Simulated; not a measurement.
**MnSe (Fm-3m): from the cell to its phonons**

Task: relax MnSe (Fm-3m), then find its harmonic phonons.

Program: an electronic-structure code. Level of theory: DFT PBEsol, scalar-relativistic, plane waves, PAW; PAW set soft_1. Results are calculated unless marked as measured.

The database entry behind the starting cell differs from later determinations by our own check (about 0.4 % short), so it need not match the best structure at ambient conditions.

**1. The starting structure**

The structure is cubic, space group Fm-3m (No. 225). Conventional cell: a = 5.440 Å, b = 5.440 Å, c = 5.440 Å, α = 90.00°, β = 90.00°, γ = 90.00°. Nearest to Mn lie 6 Se at 2.72 Å. Nearest to Se lie 6 Mn at 2.72 Å. Farther neighbours and most contacts between anions are not listed.

Structure file:

```cif
data_structure
_symmetry_space_group_name_H-M 'P 1'
_symmetry_Int_Tables_number 1
_cell_length_a 3.8467
_cell_length_b 3.8467
_cell_length_c 3.8467
_cell_angle_alpha 60.000
_cell_angle_beta 60.000
_cell_angle_gamma 60.000
_cell_volume 40.25
loop_
_atom_site_label
_atom_site_type_symbol
_atom_site_fract_x
_atom_site_fract_y
_atom_site_fract_z
_atom_site_occupancy
Mn1 Mn 0.00000 0.00000 0.00000 1
Se2 Se 0.50000 0.50000 0.50000 1
```

**2. A magnetic order at the starting cell, 2 atoms**

Phonons depend on the magnetic state, so simple orders are compared first, at the starting cell. This run starts ferromagnetic.

input.yaml reads:

```yaml
crystal:
  lattice:
    - [0.0, 2.72, 2.72]
    - [2.72, 0.0, 2.72]
    - [2.72, 2.72, 0.0]
  atoms:
    - { symbol: Mn, position: [0.0, 0.0, 0.0], spin: 4.0 }
    - { symbol: Se, position: [0.5, 0.5, 0.5] }
kpoints:
  mp_grid: { grid: [10, 10, 10] }
hamiltonian:
  xc: pbesol
  pseudopotentials: { kind: paw, paw: { folder: soft_1 }, xc_functional: pbe }
scf:
  occupations: { method: gaussian, width: 0.05 }
  max_iter: 100
output:
  forces: true
  stress: true
  eigenvalues: true
  populations: true
magnetization:
  spin_polarized: true
```

Command:

```bash
dft run input.yaml --threads 4 --pin off --max-ram 10240MiB --backend cpu --events-out ev --progress --plain --runs-dir out
```

Numbers of over 12 decimals in the logs are rounded to 6 here.

The program printed:

```text
Engine: dft, x86_64-unknown-linux-gnu
Pseudopotentials: kind: paw
Pseudopotential: Mn, paw, valence charge 15, recommended cutoff 420 eV (normal), soft_1/Mn.paw
Pseudopotential: Se, paw, valence charge 16, recommended cutoff 420 eV (normal), soft_1/Se.paw
Functional definition: PBEsol
  exchange = pbesol_x
  correlation = pbesol_c
[...]
k-point 2 ↑: bands = [... 12 lower, 6.7597, 7.4393, 7.4393, 8.0011, 10.0157, 10.0157, 13.5522, 17.2542, ... 2 higher]
  k-point 46 ↓: bands = [... 12 lower, 6.8871, 11.3036, 11.6555, 11.7901, 11.9709, 11.9986, 15.3090, 17.9094, ... 2 higher]
--- Löwdin populations: 2 sites ---
  site symbol       q [e]    m [muB]
     0     Mn     14.0177     4.4927
     1     Se     16.8245     0.1972
  spilling = 0.005089 (of n_electrons = 31.000000)
[key lines of the parts left out:]
SCF converged after 14 iterations
Magnetization: 4.7318 μB (17.8659 up, 13.1341 down)
Free energy (F): -9293.367689 eV
Fermi energy:    10.696504 eV
P = ⅓ Tr σ = -4.9298 GPa (-49.298 kbar)
```

Elapsed: 2.5 s, on 4 threads of AMD EPYC 7B13 (Zen 3), shared host; peak memory 0.42 GiB.

This step gave:

```
magnetization          : 4.732 μB
absolute magnetization : 4.732 μB
site moments           : 4.268, 0.1177 μB
pressure               : -4.930 GPa
volume per atom        : 20.12 Å³
gap on the k-mesh      : 0 eV
```

The cell carries a net spin moment of 4.73 μB and an absolute one of 4.73 μB.

**3. A magnetic order at the starting cell, 4 atoms**

Phonons depend on the magnetic state, so simple orders are compared first, at the starting cell. This run starts antiferromagnetic, q = (0.5, 0.5, 0.5).

System of this step: MnSe (Fm-3m). It takes space group Fm-3m (No. 225, cubic). Conventional cell: a = 5.440 Å, b = 5.440 Å, c = 5.440 Å, α = 90.00°, β = 90.00°, γ = 90.00°. Nearest to Mn lie 6 Se at 2.72 Å. Se has 6 Mn at 2.72 Å nearest. Farther neighbours and most contacts between anions are not listed.

input.yaml, the sections that differ from step 2:

```yaml
crystal:
  lattice:
    - [2.72, 0.0, -2.72]
    - [2.72, -2.72, 0.0]
    - [-2.72, -2.72, -5.44]
  atoms:
    - { symbol: Mn, position: [0.0, 0.5, 0.5], spin: -4.0 }
    - { symbol: Mn, position: [0.0, 0.0, 0.0], spin: 4.0 }
    - { symbol: Se, position: [0.5, 0.25, 0.75] }
    - { symbol: Se, position: [0.5, 0.75, 0.25] }
# kpoints, hamiltonian, scf, output, magnetization: as in step 2
```

The program printed:

```text
[...]
Crystal: 4 atoms, lattice volume = 80.495 Å³
Basis set: ecut = 420 eV, 1527 PW (Γ), exchange–correlation on 54×54×90 points (8 copies of the dense FFT grid, shifted against one another)
Bands: 42, of which v1, the nominal top of the filled ones, is band 31 counted from 1 (30 counted from 0)
Symmetry: 12 space group operations
[...]
k-point 115 ↓: bands = [... 27 lower, 8.0705, 8.0715, 9.2223, 9.5120, 11.5215, 11.6354, 11.9575, 12.1149, ... 7 higher]
--- Löwdin populations: 4 sites ---
  site symbol       q [e]    m [muB]
     0     Mn     14.0307    -4.4129
     1     Mn     14.0307     4.4129
     2     Se     16.8316    -0.0000
     3     Se     16.8316    -0.0000
  spilling = 0.004442 (of n_electrons = 62.000000)
[key lines of the parts left out:]
SCF converged after 12 iterations
Magnetization: 0.0000 μB (31.0000 up, 31.0000 down)
Free energy (F): -18586.951945 eV
Fermi energy:    10.732826 eV
P = ⅓ Tr σ = -5.1695 GPa (-51.695 kbar)
```

Elapsed: 15 s, on 4 threads; peak memory 0.86 GiB.

At this level the gap is 0.58 eV on the k-mesh of the self-consistent run, which can miss the band edges. The cell carries a net spin moment of 0.00 μB and an absolute one of 8.89 μB, so the moments cancel.

**4. A magnetic order at the starting cell, 4 atoms (run 2)**

Phonons depend on the magnetic state, so simple orders are compared first, at the starting cell. This run starts antiferromagnetic, q = (0.5, 0.5, 0).

input.yaml, the sections that differ from step 3:

```yaml
crystal:
  lattice:
    - [2.72, -2.72, 0.0]
    - [-2.72, -2.72, 0.0]
    - [0.0, 0.0, -5.44]
  atoms:
    - { symbol: Mn, position: [0.5, 0.5, 0.5], spin: -4.0 }
    - { symbol: Mn, position: [0.0, 0.0, 0.0], spin: 4.0 }
    - { symbol: Se, position: [0.5, 0.5, 0.0] }
    - { symbol: Se, position: [0.0, 0.0, 0.5] }
kpoints:
  mp_grid: { grid: [8, 8, 6] }
# hamiltonian, scf, output, magnetization: as in step 3
```

The program printed:

```text
[...]
Crystal: 4 atoms, lattice volume = 80.495 Å³
Basis set: ecut = 420 eV, 1539 PW (Γ), exchange–correlation on 54×54×80 points (8 copies of the dense FFT grid, shifted against one another)
Bands: 42, of which v1, the nominal top of the filled ones, is band 31 counted from 1 (30 counted from 0)
Symmetry: 16 space group operations
[...]
k-point 59 ↓: bands = [... 27 lower, 8.0210, 8.0210, 8.1269, 8.4672, 11.5772, 11.5772, 11.6256, 11.9780, ... 7 higher]
--- Löwdin populations: 4 sites ---
  site symbol       q [e]    m [muB]
     0     Mn     14.0264    -4.4564
     1     Mn     14.0264     4.4564
     2     Se     16.8226     0.0691
     3     Se     16.8226    -0.0691
  spilling = 0.004871 (of n_electrons = 62.000000)
[key lines of the parts left out:]
SCF converged after 11 iterations
Magnetization: 0.0000 μB (31.0000 up, 31.0000 down)
Free energy (F): -18586.779716 eV
Fermi energy:    10.843160 eV
P = ⅓ Tr σ = -5.2548 GPa (-52.548 kbar)
```

Run time: 8.9 s. Hardware: 4 threads; peak memory 0.66 GiB.

The cell carries a net spin moment of 0.00 μB and an absolute one of 9.12 μB, so the moments cancel.

**5. The orders compared**

An antiferromagnetic start is carried into the relaxation if it ends more than 3 meV per atom below the ferromagnetic start.

Numbers from this step:

```yaml
start_carried_on: antiferromagnetic, q = (0.5, 0.5, 0.5)
```

Orders, by row:

| starting order | atoms | energy from the first start (meV/atom) | largest moment (μB) | gap on mesh (eV) | net moment of the cell (μB) | order kept |
| --- | --- | --- | --- | --- | --- | --- |
| ferromagnetic | 2 | 0 | 4.27 | 0 | 4.73 | yes |
| antiferromagnetic, q = (0.5, 0.5, 0.5) | 4 | -54.4 | 4.19 | 0.58 | 0 | yes |
| antiferromagnetic, q = (0.5, 0.5, 0) | 4 | -11.2 | 4.23 | 0 | 0 | yes |

The start carried on is the antiferromagnetic, q = (0.5, 0.5, 0.5) one.

(Continued in part 2 of 3.)

[Logs are printed without paths, hosts, clocks, repeated set-up lines and the standing remarks that a program may print on its own settings, such as how far it seeks lower states.]

[Hosts, paths, dates, database ids (printed as entryN), source tags and the programs' standing remarks are cut or masked in the printed files.]
